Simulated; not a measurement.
# Effective band structure of MgMnBr4 (Mg on 50 % of the Mn sites, one arrangement)

Wanted: the spectral function A(k,E) of MgMnBr4 (Mg on 50 % of the Mn sites, one arrangement) along the parent's path.

Program: an electronic-structure code. Level of theory: DFT, PBEsol, plane-wave PAW, default files, scalar-relativistic. Results are calculated unless marked as measured.

The structure was built from a prototype and need not be the compound's stable phase.

In doubt: warnings of the run leave room for a lower electronic state, so energies may not be the lowest and differences between runs may mislead.

### 1. The starting structure

It takes space group C2/m (No. 12, monoclinic). Conventional cell: a = 14.109 Å, b = 3.814 Å, c = 6.606 Å, α = 90.00°, β = 117.92°, γ = 90.00°. Br has 1 Mg at 2.70 Å and 2 Mn at 2.70 Å nearest. Nearest to Br lie 1 Mn at 2.70 Å and 2 Mg at 2.70 Å. Nearest to Mg lie 6 Br at 2.70 Å. Mn has 6 Br at 2.70 Å nearest. It derives from MnBr2. How the cell was made: substitutional alloy; site: Mn; solute: Mg; fraction 0.5; sites picked by the rule 'layered', which a small cell need not show; lattice typed at the start. Farther neighbours and most contacts between anions are not listed.

### 2. Relaxation

Atoms near a foreign or missing neighbour move off the ideal sites, so they are relaxed first.

Contents of input.yaml:

```yaml
crystal:
  lattice:
    - [-1.906875, 3.3028043837, -6.23375]
    - [-1.906875, 3.3028043837, 6.23375]
    - [7.6275, 0.0, 0.0]
  atoms:
    - { symbol: Br, position: [0.7916666666, 0.5416666666, 0.3333333334] }
    - { symbol: Br, position: [0.2916666666, 0.0416666666, 0.3333333334] }
    - { symbol: Br, position: [0.7916666666, 0.5416666666, 0.8333333333] }
    - { symbol: Br, position: [0.2916666666, 0.0416666666, 0.8333333333] }
    - { symbol: Br, position: [0.2083333333, 0.4583333334, 0.1666666666] }
    - { symbol: Br, position: [0.7083333333, 0.9583333334, 0.1666666666] }
    - { symbol: Br, position: [0.2083333333, 0.4583333334, 0.6666666666] }
    - { symbol: Br, position: [0.7083333333, 0.9583333334, 0.6666666666] }
    - { symbol: Mg, position: [0.0, 0.0, 0.0] }
    - { symbol: Mn, position: [0.5, 0.5, 0.0], spin: 4.0 }
    - { symbol: Mn, position: [0.0, 0.0, 0.5], spin: 4.0 }
    - { symbol: Mg, position: [0.5, 0.5, 0.5] }
magnetization:
  spin_polarized: true
kpoints:
  mp_grid: { grid: [4, 4, 4] }
scf:
  occupations: { method: fermi_dirac, width: 0.02 }
  n_extra_bands: 11
hamiltonian:
  xc: pbesol
  pseudopotentials: { kind: paw }
output:
  forces: true
relax:
  f_tol: 0.04
  max_steps: 40
```

Run with:

```sh
$ dft run input.yaml --threads 4 --pin off --max-ram 12288MiB --backend cpu --events-out ev --progress --plain --runs-dir out
```

Numbers of over 12 decimals in the logs are rounded to 6 here.

The program printed:

```text
Warning: the band count 64 (scf.n_extra_bands) hosts the net moment |M| = 8.0000 μB (N_el = 106) but caps the reachable moment at 2·n_bands − N_el = 22.0000 μB, below the 69 bands that the automatic rule leaves for it — a moment growing past the seed, or the majority channel's smearing tail, pins there with fewer empty majority states than that count leaves; raise or omit scf.n_extra_bands unless the cap is intended
scf.n_extra_bands = 11 over 53 filled bands (N_el = 106.0): the run solves 64 bands
Engine: dft, aarch64-unknown-linux-gnu
Pseudopotentials: kind: paw
Pseudopotential: Br, paw, valence charge 7, recommended cutoff 420 eV (normal), Br.paw
Pseudopotential: Mg, paw, valence charge 10, recommended cutoff 420 eV (normal), Mg.paw
Pseudopotential: Mn, paw, valence charge 15, recommended cutoff 420 eV (normal), Mn.paw
Functional definition: PBEsol
  exchange = pbesol_x
  correlation = pbesol_c
Crystal: 12 atoms, lattice volume = 314.083 Å³
Basis set: ecut = 420 eV, 6127 PW (Γ), exchange–correlation on 100×100×108 points (8 copies of the dense FFT grid, shifted against one another)
Bands: 64, of which v1, the nominal top of the filled ones, is band 53 counted from 1 (52 counted from 0)
Symmetry: 4 space group operations
Space group: C2/m (ITA 12), of the structure as read, at distance tolerance 6.8e-5 Å
Magnetic group: BNS 12.58 (UNI 65), of the structure as read, at distance tolerance 6.8e-5 Å
k-points: 36 of 64
Non-local potential: Br, projectors of the file, l = 0: 2, l = 1: 2, l = 2: 2
Non-local potential: Mg, projectors of the file, l = 0: 3, l = 1: 2, l = 2: 1
Non-local potential: Mn, projectors of the file, l = 0: 3, l = 1: 2, l = 2: 3, l = 3: 1
PAW form: soft (Blöchl's): semilocal exchange-correlation on the pseudo side does not see the compensation charge
PAW frozen core: Br, regenerated for the run's functional, and the local potential with it (the file was generated under x = pbe(κ = 0.804, μ = 0.219515), c = pbe(β = 0.066725))
PAW frozen core: Mg, regenerated for the run's functional, and the local potential with it (the file was generated under x = pbe(κ = 0.804, μ = 0.219515), c = pbe(β = 0.066725))
PAW frozen core: Mn, regenerated for the run's functional, and the local potential with it (the file was generated under x = pbe(κ = 0.804, μ = 0.219515), c = pbe(β = 0.066725))
PAW one-centre angular grid: Br, 110 points (default); XC on 64 Gauss nodes
PAW one-centre angular grid: Mg, 110 points (default); XC on 64 Gauss nodes
PAW one-centre angular grid: Mn, 590 points (default); XC on 64 Gauss nodes
Initial density: superposition of atomic densities (chi_scale 0.1, normalization cell, long waves kept (reshape's long-wave potential 0.18 eV rms))
Starting moments: Σ|m| = 8 μB on 2 of 12 sites
Initial wavefunctions: pseudopotential atomic-orbital guess
Functional: x = pbesol(κ = 0.804, μ = 0.123457), c = pbesol(β = 0.046)
SCF iter   1: F=—  HF=-33473.784108 eV  |F-HF|=—  |Δ(HF+E_count)|=         —  Δρ=7.08e-2 (↑7.08e-2 ↓5.83e-2)  dr2=7.93e1  dr2_m=3.09e-1  M=8.971 μB ∫|m|=8.976 μB  β_m=0.30  ethr=3.10e-3  ⟨swp⟩=9.8  Hψ=21682  notcnv=0
Mixer restart at iter 1: flushing history
preconditioner: auto → Kerker (q_TF=auto, 2.277 Å⁻¹)  [metal: Δε(μ)=0.002 eV  Ē_g=7.798 eV  σ=0.020 eV  W_gap=0.03  n_scr=70 (ndim 8)  ℏωp=18.0 eV  f_vac=0.018  D(μ)=17.09/eV (n_scr^D=162)]
spin=Collinear: Kerker preconditioning applied to the charge; magnetization (m = ρ↑ − ρ↓) channel mixes plain (no charge-response kernel on spin).
SCF iter   2: F=—  HF=-33469.256375 eV  |F-HF|=—  |Δ(HF+E_count)|=    4.53e0  Δρ=3.31e-2 (↑3.31e-2 ↓1.67e-2)  dr2=1.73e1  dr2_m=6.60e-1  M=9.950 μB ∫|m|=9.956 μB  β_m=0.37  ethr=3.10e-3  ⟨swp⟩=3.0  Hψ=11089  notcnv=0  defer=288
preconditioner: auto → Resta (q_TF=auto, 2.277 Å⁻¹)  ε∞=5.9  [insulator: Δε(μ)=0.054 eV  Ē_g=8.117 eV  σ=0.020 eV  W_gap=0.58  n_scr=70 (ndim 8)  ℏωp=18.0 eV  f_vac=0.013  D(μ)=2.21/eV (n_scr^D=12)  ε∞_Penn≈5.9]
spin=Collinear: Resta preconditioning applied to the charge; magnetization (m = ρ↑ − ρ↓) channel mixes plain (no charge-response kernel on spin).
SCF iter   3: F=—  HF=-33466.953433 eV  |F-HF|=—  |Δ(HF+E_count)|=    2.30e0  Δρ=1.35e-2 (↑1.35e-2 ↓1.16e-2)  dr2=3.35e0  dr2_m=2.44e-1  M=10.000 μB ∫|m|=10.009 μB  β_m=0.55  ethr=3.10e-3  ⟨swp⟩=2.9  Hψ=7825  notcnv=0  defer=287
SCF iter   4: F=—  HF=-33466.285815 eV  |F-HF|=—  |Δ(HF+E_count)|=   6.68e-1  Δρ=7.80e-3 (↑2.86e-3 ↓7.80e-3)  dr2=2.84e-1  dr2_m=3.02e-2  M=10.000 μB ∫|m|=10.014 μB  β_m=0.78  ethr=3.10e-3  ⟨swp⟩=3.0  Hψ=7739  notcnv=0  defer=287
SCF iter   5: F=—  HF=-33466.484888 eV  |F-HF|=—  |Δ(HF+E_count)|=         —  Δρ=2.96e-3 (↑9.44e-4 ↓2.96e-3)  dr2=3.72e-2  dr2_m=9.33e-3  M=10.000 μB ∫|m|=10.013 μB  β_m=0.78  ethr=2.68e-4  ⟨swp⟩=3.0  Hψ=8887  notcnv=0  defer=287
Mixer restart at iter 5: flushing history
SCF iter   6: F=—  HF=-33466.486413 eV  |F-HF|=—  |Δ(HF+E_count)|=   1.53e-3  Δρ=2.12e-3 (↑2.12e-3 ↓4.71e-4)  dr2=7.87e-3  dr2_m=3.48e-3  M=10.000 μB ∫|m|=10.012 μB  β_m=0.83  ethr=3.51e-5  ⟨swp⟩=2.9  Hψ=9542  notcnv=0  defer=287
SCF iter   7: F=—  HF=-33466.486333 eV  |F-HF|=—  |Δ(HF+E_count)|=   7.98e-5  Δρ=8.34e-4 (↑8.34e-4 ↓4.40e-4)  dr2=4.01e-3  dr2_m=1.47e-4  M=10.000 μB ∫|m|=10.013 μB  β_m=0.71  ethr=7.43e-6  ⟨swp⟩=2.5  Hψ=9320  notcnv=0  defer=287
SCF iter   8: F=—  HF=-33466.484934 eV  |F-HF|=—  |Δ(HF+E_count)|=   1.40e-3  Δρ=1.39e-4 (↑1.23e-4 ↓1.39e-4)  dr2=3.49e-4  dr2_m=1.88e-6  M=10.000 μB ∫|m|=10.012 μB  β_m=0.86  ethr=3.78e-6  ⟨swp⟩=2.0  Hψ=8899  notcnv=0  defer=287
SCF iter   9: F=—  HF=-33466.485238 eV  |F-HF|=—  |Δ(HF+E_count)|=   3.05e-4  Δρ=4.64e-5 (↑4.54e-5 ↓4.64e-5)  dr2=3.56e-5  dr2_m=1.84e-7  M=10.000 μB ∫|m|=10.012 μB  β_m=0.93  ethr=3.29e-7  ⟨swp⟩=2.0  Hψ=7064  notcnv=0  defer=287
SCF iter  10: F=-33466.485282 eV  HF=-33466.485282 eV  |F-HF|=2.15e-7  |Δ(HF+E_count)|=   4.36e-5  Δρ=2.26e-5 (↑1.64e-5 ↓2.26e-5)  dr2=4.51e-6  dr2_m=7.12e-8  M=10.000 μB ∫|m|=10.012 μB  ethr=3.36e-8  ⟨swp⟩=2.0  Hψ=15048  notcnv=0
SCF 1 converged in 10 iterations: F = -33466.485282 eV  dr2 = 4.51e-6
  greatest PAW one-centre occupation: 1.004 electrons in one spin orbital (limit 2), on the Mn atom at site 10 (counted from 0), in its partial waves of l = 1
relax step   1: F+E_penalty+E_count = -33466.48528178 eV  Δ(F+E_penalty+E_count) = +0.000e0 eV  max|allowed force component| = 4.165e-1 eV/Å  Δτ_max = 0.0000 Å  (10 SCF iters, dr2 threshold 4.00e-5 eV, accepted)
Initial density: handed on by an earlier stage of this run
Starting moments: Σ|m| = 8 μB on 2 of 12 sites; this step starts from the density that it was given
[...]
SCF iter   3: F=—  HF=-33466.463064 eV  |F-HF|=—  |Δ(HF+E_count)|=   1.05e-2  Δρ=6.98e-4 (↑6.98e-4 ↓6.50e-4)  dr2=3.03e-3  dr2_m=8.71e-4  M=10.000 μB ∫|m|=10.010 μB  β_m=0.75  ethr=3.52e-5  ⟨swp⟩=2.4  Hψ=7347  notcnv=0  defer=278
SCF iter   4: F=—  HF=-33466.464719 eV  |F-HF|=—  |Δ(HF+E_count)|=   1.66e-3  Δρ=4.19e-4 (↑1.59e-4 ↓4.19e-4)  dr2=1.22e-3  dr2_m=1.43e-4  M=10.000 μB ∫|m|=10.010 μB  β_m=0.87  ethr=2.86e-6  ⟨swp⟩=2.3  Hψ=7312  notcnv=0  defer=278
SCF iter   5: F=—  HF=-33466.465335 eV  |F-HF|=—  |Δ(HF+E_count)|=   6.16e-4  Δρ=1.96e-4 (↑1.96e-4 ↓8.21e-5)  dr2=2.04e-4  dr2_m=1.17e-5  M=10.000 μB ∫|m|=10.010 μB  β_m=0.93  ethr=1.15e-6  ⟨swp⟩=2.0  Hψ=8647  notcnv=0  defer=278
SCF iter   6: F=—  HF=-33466.465392 eV  |F-HF|=—  |Δ(HF+E_count)|=   5.70e-5  Δρ=3.48e-5 (↑1.47e-5 ↓3.48e-5)  dr2=6.26e-6  dr2_m=6.90e-7  M=10.000 μB ∫|m|=10.010 μB  β_m=0.97  ethr=1.92e-7  ⟨swp⟩=2.0  Hψ=8496  notcnv=0  defer=278
SCF iter   7: F=-33466.465402 eV  HF=-33466.465405 eV  |F-HF|=2.24e-6  |Δ(HF+E_count)|=   1.24e-5  Δρ=2.17e-5 (↑5.32e-6 ↓2.17e-5)  dr2=3.82e-6  dr2_m=2.98e-7  M=10.000 μB ∫|m|=10.010 μB  ethr=5.91e-9  ⟨swp⟩=2.1  Hψ=15735  notcnv=0
SCF 2 converged in 7 iterations: F = -33466.465402 eV  dr2 = 3.82e-6
relax step   2: F+E_penalty+E_count = -33466.46540240 eV  Δ(F+E_penalty+E_count) = +1.988e-2 eV  max|allowed force component| = 4.850e-1 eV/Å  Δτ_max = 0.1399 Å  (7 SCF iters, dr2 threshold 1.08e-5 eV, rejected (line search))
SCF iter   1: F=—  HF=-33466.593961 eV  |F-HF|=—  |Δ(HF+E_count)|=         —  Δρ=1.17e-3 (↑1.09e-3 ↓1.17e-3)  dr2=2.34e-2  dr2_m=4.76e-4  M=10.000 μB ∫|m|=10.012 μB  β_m=0.65  ethr=1.83e-4  ⟨swp⟩=5.6  Hψ=12373  notcnv=0  defer=281
preconditioner: auto → Resta (q_TF=auto, 2.277 Å⁻¹)  ε∞=4.9  [insulator: Δε(μ)=1.503 eV  Ē_g=9.136 eV  σ=0.020 eV  W_gap=1.00  n_scr=70 (ndim 8)  ℏωp=18.0 eV  f_vac=0.041  D(μ)=0.00/eV (n_scr^D=0)  ε∞_Penn≈4.9]
spin=Collinear: Resta preconditioning applied to the charge; magnetization (m = ρ↑ − ρ↓) channel mixes plain (no charge-response kernel on spin).
SCF iter   2: F=—  HF=-33466.590541 eV  |F-HF|=—  |Δ(HF+E_count)|=   3.42e-3  Δρ=6.30e-4 (↑4.17e-4 ↓6.30e-4)  dr2=3.69e-3  dr2_m=1.10e-4  M=10.000 μB ∫|m|=10.011 μB  β_m=0.58  ethr=2.21e-5  ⟨swp⟩=2.3  Hψ=8042  notcnv=0  defer=281
SCF iter   3: F=—  HF=-33466.593972 eV  |F-HF|=—  |Δ(HF+E_count)|=   3.43e-3  Δρ=3.91e-4 (↑3.87e-4 ↓3.91e-4)  dr2=9.69e-4  dr2_m=2.79e-4  M=10.000 μB ∫|m|=10.011 μB  β_m=0.73  ethr=3.48e-6  ⟨swp⟩=2.0  Hψ=8548  notcnv=0  defer=281
SCF iter   4: F=—  HF=-33466.595013 eV  |F-HF|=—  |Δ(HF+E_count)|=   1.04e-3  Δρ=2.42e-4 (↑8.19e-5 ↓2.42e-4)  dr2=3.76e-4  dr2_m=4.87e-5  M=10.000 μB ∫|m|=10.011 μB  β_m=0.87  ethr=9.14e-7  ⟨swp⟩=2.6  Hψ=7718  notcnv=0  defer=281
SCF iter   5: F=—  HF=-33466.595174 eV  |F-HF|=—  |Δ(HF+E_count)|=   1.61e-4  Δρ=9.27e-5 (↑9.27e-5 ↓4.43e-5)  dr2=3.47e-5  dr2_m=2.24e-6  M=10.000 μB ∫|m|=10.011 μB  β_m=0.86  ethr=3.55e-7  ⟨swp⟩=2.0  Hψ=8499  notcnv=0  defer=281
SCF iter   6: F=—  HF=-33466.595204 eV  |F-HF|=—  |Δ(HF+E_count)|=   2.99e-5  Δρ=2.13e-5 (↑1.25e-5 ↓2.13e-5)  dr2=3.95e-6  dr2_m=1.01e-7  M=10.000 μB ∫|m|=10.011 μB  β_m=0.93  ethr=3.28e-8  ⟨swp⟩=2.1  Hψ=7966  notcnv=0  defer=281
SCF iter   7: F=—  HF=-33466.595208 eV  |F-HF|=—  |Δ(HF+E_count)|=   4.72e-6  Δρ=4.11e-6 (↑4.11e-6 ↓3.54e-6)  dr2=1.41e-7  dr2_m=2.56e-8  M=10.000 μB ∫|m|=10.011 μB  β_m=0.97  ethr=3.72e-9  ⟨swp⟩=2.0  Hψ=8122  notcnv=0  defer=281
SCF iter   8: F=—  HF=-33466.595209 eV  |F-HF|=—  |Δ(HF+E_count)|=   1.87e-7  Δρ=6.13e-7 (↑6.13e-7 ↓4.33e-7)  dr2=5.35e-9  dr2_m=2.71e-10  M=10.000 μB ∫|m|=10.011 μB  β_m=0.97  ethr=1.33e-10  ⟨swp⟩=2.0  Hψ=6729  notcnv=0  defer=281
SCF iter   9: F=-33466.595209 eV  HF=-33466.595209 eV  |F-HF|=7.93e-10  |Δ(HF+E_count)|=   5.52e-9  Δρ=2.89e-7 (↑2.89e-7 ↓1.54e-7)  dr2=5.91e-10  dr2_m=6.32e-11  M=10.000 μB ∫|m|=10.011 μB  ethr=5.04e-12  ⟨swp⟩=1.2  Hψ=12084  notcnv=0
SCF 3 converged in 9 iterations: F = -33466.595209 eV  dr2 = 5.91e-10
relax step   3: F+E_penalty+E_count = -33466.59520866 eV  Δ(F+E_penalty+E_count) = -1.099e-1 eV  max|allowed force component| = 9.029e-3 eV/Å  Δτ_max = 0.0682 Å  (9 SCF iters, accepted)
WARN: an SCF from antiferromagnetic starting moments (0.00, 0.00, 0.00, 0.00, 0.00, 0.00, 0.00, 0.00, 0.00, -4.46, 4.46, 0.00 Bohr magnetons, atom by atom) was not made, by what the run has read of turns of its moments that order reads lower: the deck asks for what bars it, or types moments that do (magnetization.spin_polarized, in the input reference, names some of the keys), or the run goes by scf.lower_state_search: light, the default, which as a rule tries one only behind a close that has lost an order of both signs, or on which an open d or half-filled 4f shell of a PAW file has lost a moment that was set nearer to Hund's than to what is left; [rest of the remark cut]
SCF converged after 9 iterations
Magnetization: 10.0000 μB (58.0000 up, 48.0000 down)
Absolute magnetization: 10.0090 μB (∫|ρ↑−ρ↓|, with the PAW one-centre terms)
Spin contamination: 0.0155 ħ² per cell (⟨S²⟩ above its minimum at these occupations)
Per-site moments (μB) at R_I (Å): [(0.075794, 1.095287), (0.039874, 1.094903), (0.039874, 1.094903), (0.075794, 1.095287), (0.039874, 1.094903), (0.075794, 1.095287), (0.075794, 1.095287), (0.039874, 1.094903), (0.00628971, 1.098686), (4.367095, 1.094903), (4.367095, 1.094903), (0.00628971, 1.098686)]
Free energy (F): -33466.595209 eV
Harris-Foulkes:  -33466.595209 eV  (|F-HF|=7.93e-10)
Internal energy: -33466.595209 eV  (E = F + TS)
E sigma→0 (E₀):  -33466.595209 eV
Fermi energy:    5.391830 eV
--- Per-component energies (eV) ---
  E_band       = -1596.823601
  E_kinetic    = 1819.951919
  E_local      = -12168.092246  (includes V_loc(G=0)·N_el)
  E_nonlocal   = 1268.086068
  E_hartree    = 4719.777847
  E_xc         = -2370.383344
  E_vxc        = -1188.688250  (∫ρ·V_xc dr)
  E_paw        = -20742.864080  (= ΣΔE_a)
  E_vpaw       = -767.634743  (= ΣTr[D̂ρ^β])
  E_aug_tail   = -0.000034  (compensation charges beyond the density's cutoff)
  E_ewald      = -5994.266528
  E_core_change = 1.195188  (= ΣΔE_core)
  E_smearing   = -0.000000  (= −TS)
  E_closure    = -0.000000  (closes the sum)
  Σ components = -33466.595209   (vs F -33466.595209, Δ=0.00e0)
--- Forces (eV/Å), atoms counted from 1 ---
  atom   1  Br     0.00638147    -0.00368389    -0.00460774
  atom   2  Br    -0.00902943     0.00521335    -0.00097363
  atom   3  Br    -0.00902943     0.00521335    -0.00097363
  atom   4  Br     0.00638147    -0.00368389    -0.00460774
  atom   5  Br     0.00902943    -0.00521335     0.00097363
  atom   6  Br    -0.00638147     0.00368389     0.00460774
  atom   7  Br    -0.00638147     0.00368389     0.00460774
  atom   8  Br     0.00902943    -0.00521335     0.00097363
  atom   9  Mg     0.00000000     0.00000000    -0.00000000
  atom  10  Mn     0.00000000     0.00000000     0.00000000
  atom  11  Mn    -0.00000000     0.00000000     0.00000000
  atom  12  Mg     0.00000000     0.00000000     0.00000000
  max |Σ_I F_I| component: 3.47e-18 eV/Å
--- Relaxed structure (3 steps of the walk, 2 accepted, 0 SCFs on fresh bases) ---
  F+E_penalty+E_count = -33466.59520866 eV   max|allowed force component| = 9.029e-3 eV/Å
  atoms:
    - { symbol: Br, position: [0.786960, 0.547798, 0.332621] }
    - { symbol: Br, position: [0.285874, 0.046342, 0.333892] }
    - { symbol: Br, position: [0.785874, 0.546342, 0.833892] }
    - { symbol: Br, position: [0.286960, 0.047798, 0.832621] }
    - { symbol: Br, position: [0.214126, 0.453658, 0.166108] }
    - { symbol: Br, position: [0.713040, 0.952202, 0.167379] }
    - { symbol: Br, position: [0.213040, 0.452202, 0.667379] }
    - { symbol: Br, position: [0.714126, 0.953658, 0.666108] }
    - { symbol: Mg, position: [5.858757987843369e-18, -1.091731181187016e-19, 0] }
    - { symbol: Mn, position: [0.5, 0.5, -5.551115123125783e-17] }
    - { symbol: Mn, position: [5.858757987843369e-18, -1.091731181187016e-19, 0.500000] }
    - { symbol: Mg, position: [0.5, 0.5, 0.5] }
```

The job ended after 60 s (4 threads of Arm Neoverse V2, shared host; peak memory 1.5 GiB; 3.9 min of CPU time).

The steps of the relaxation:

```
step  energy less that of the first step (eV)  largest force component (eV/Å)
   1                                   0.0000                          0.4165
   2                                   0.0199                          0.4850
   3                                  -0.1099                          0.0090
```

Relaxation step 2 was tried and not accepted.

Forces are held to the 4 operations that the run works with; a distortion that breaks them can't arise in this run.

The atoms that moved most (Å):

| atom | dx | dy | dz | length |
| --- | --- | --- | --- | --- |
| Br7 | 0.008 | -0.005 | -0.068 | 0.068 |
| Br6 | 0.008 | -0.005 | -0.068 | 0.068 |
| Br1 | -0.008 | 0.005 | 0.068 | 0.068 |
| Br4 | -0.008 | 0.005 | 0.068 | 0.068 |
| Br5 | -0.006 | 0.004 | -0.065 | 0.066 |
| Br8 | -0.006 | 0.004 | -0.065 | 0.066 |
| Br3 | 0.006 | -0.004 | 0.065 | 0.066 |
| Br2 | 0.006 | -0.004 | 0.065 | 0.066 |

The relaxed structure:

```cif
data_structure
_symmetry_space_group_name_H-M 'P 1'
_symmetry_Int_Tables_number 1
_cell_length_a 7.3078
_cell_length_b 7.3078
_cell_length_c 7.6275
_cell_angle_alpha 105.126
_cell_angle_beta 105.126
_cell_angle_gamma 117.084
_cell_volume 314.08
loop_
_atom_site_label
_atom_site_type_symbol
_atom_site_fract_x
_atom_site_fract_y
_atom_site_fract_z
_atom_site_occupancy
Br1 Br 0.78696 0.54780 0.33262 1
Br2 Br 0.28587 0.04634 0.33389 1
Br3 Br 0.78587 0.54634 0.83389 1
Br4 Br 0.28696 0.04780 0.83262 1
Br5 Br 0.21413 0.45366 0.16611 1
Br6 Br 0.71304 0.95220 0.16738 1
Br7 Br 0.21304 0.45220 0.66738 1
Br8 Br 0.71413 0.95366 0.66611 1
Mg9 Mg 0.00000 0.00000 0.00000 1
Mn10 Mn 0.50000 0.50000 0.00000 1
Mn11 Mn 0.00000 0.00000 0.50000 1
Mg12 Mg 0.50000 0.50000 0.50000 1
```

This step gave:

```yaml
free_energy: -33466.5952 eV
fermi_energy: 5.392 eV
gap_by_band_count: 1.555 eV
magnetization: 10 μB
absolute_magnetization: 10.01 μB
symmetry_operations: 4
```

The relaxation ends 9.2 meV an atom lower, with a largest force component of 0.0090 eV/Å.

(Continued in part 2 of 3.)

[Logs are printed without paths, hosts, clocks, repeated set-up lines and the standing remarks that a program may print on its own settings, such as how far it seeks lower states.]

[Hosts, paths, dates, database ids (printed as entryN), source tags and the programs' standing remarks are cut or masked in the printed files.]

[Maps of the electrostatic potential energy from the program leave out the sawtooth potential of an applied field or a dipole correction, so their vacuum need not be flat; work functions include it.]
